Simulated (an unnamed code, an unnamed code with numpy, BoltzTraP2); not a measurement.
## Sr2TeS (invented, alpha-NaFeO2 type): Seebeck coefficient, 600 K against p-type doping, fitted and tested on a withheld row

System: Sr2TeS (invented, alpha-NaFeO2 type), 1 S, 1 Te and 2 Sr in the cell, space group R-3m. Cell as run: a = 7.650, b = 7.650, c = 7.650 Å, angles 33.2, 33.2, 33.2°, 4 atoms. From the study “Sr2TeS (invented, alpha-NaFeO2 type): band edges, effective masses and transport”.

Method: DFT LDA, scalar-relativistic, plane waves, PAW (unnamed code). Settings shared by all rows: cutoff 420 eV. Semilocal functionals usually give gaps that are too small, and light masses that are too light along with them. Spin–orbit coupling is left out, which can shift and split bands of the heavier elements. The structure was built on a prototype and is not known to exist; its stability against other structures was not tested.

Boltzmann transport in rigid bands with a constant relaxation time, without phonon drag. Mean of the diagonal.

Results; the value marked ? is withheld:

```csv
p-type doping (cm⁻³),"Seebeck coefficient, 600 K (μV/K)"
1.000e17,791.0
1.000e18,?
3.000e18,498.3
1.000e19,395.4
3.000e19,303.1
1.000e20,207.0
3.000e20,130.7
1.000e21,67.3
```

What Seebeck coefficient, 600 K should the row at p-type doping = 1.000e18 cm⁻³ hold? Fit a suitable law to the other rows.

**Law.** For a non-degenerate semiconductor the Seebeck coefficient moves by (k/e) ln 10 = 198 μV/K for each decade of carriers, a straight line in log10 n. Only rows with |S| over 200 μV/K (a picked bound, near the onset of degeneracy) and past any maximum of |S| are used. In symbols, S = c0 + c1 log10 n, with Seebeck coefficient, 600 K in μV/K.

**Fit.** Least squares on 5 rows: the means are 18.7908 for log10 n and 438.96 for the value; the sums about the means are Sxx = 5.28223 and Sxy = -1031.88. So c1 = Sxy/Sxx = -195.349 and c0 = 438.96 − c1 × 18.7908 = 4109.73.

```csv
p-type doping (cm⁻³),log10 n,computed,fit,computed − fit
1.000e17,17,791.0,788.80,2.20
3.000e18,18.477,498.3,500.27,-1.97
1.000e19,19,395.4,398.10,-2.70
3.000e19,19.477,303.1,304.92,-1.82
1.000e20,20,207.0,202.75,4.25
```

The slope is -195 μV/K a decade, 98 % of the non-degenerate 198.

**Prediction.** At p-type doping = 1.000e18 cm⁻³, log10 n = 18, so the law predicts 593.45 μV/K. The computed value is 592.7 μV/K, 0.75 below the prediction (0.1 % of it). The row lies between fitted rows, so this is an interpolation. The miss is smaller than the rms residual of the fit, 2.73.

Wall times in the study that this comes from, which may hold more runs than are used here (unnamed code, LDA, Sr2TeS, 4 atoms, cutoff 420 eV), all on 2 threads of Intel Xeon 6975P-C (Granite Rapids), shared host:

| run | k-mesh | dense mesh | runs | wall time |
| --- | --- | --- | --- | --- |
| SCF | 6×6×6 | – | 1 | 1.8 s |
| cell relaxation | 6×6×6 | – | 1 | 8.9 s |
| cell relaxation | 9×9×9 | – | 2 | 19 to 24 s each |
| SCF, dense-mesh levels and bands, from a saved state | 9×9×9 | 18×18×18 | 1 | 25 s |
| SCF and states at listed k-points, from a saved state | 9×9×9 | – | 1 | 8.2 s |

[Launcher and loader lines and one remark on files are left out of these logs.]

[Logs are printed without paths, hosts, clocks, repeated set-up lines and the standing remarks that a program may print on its own settings, such as how far it seeks lower states.]

[Hosts, paths, dates, database ids (printed as entryN), source tags and the programs' standing remarks are cut or masked in the printed files.]
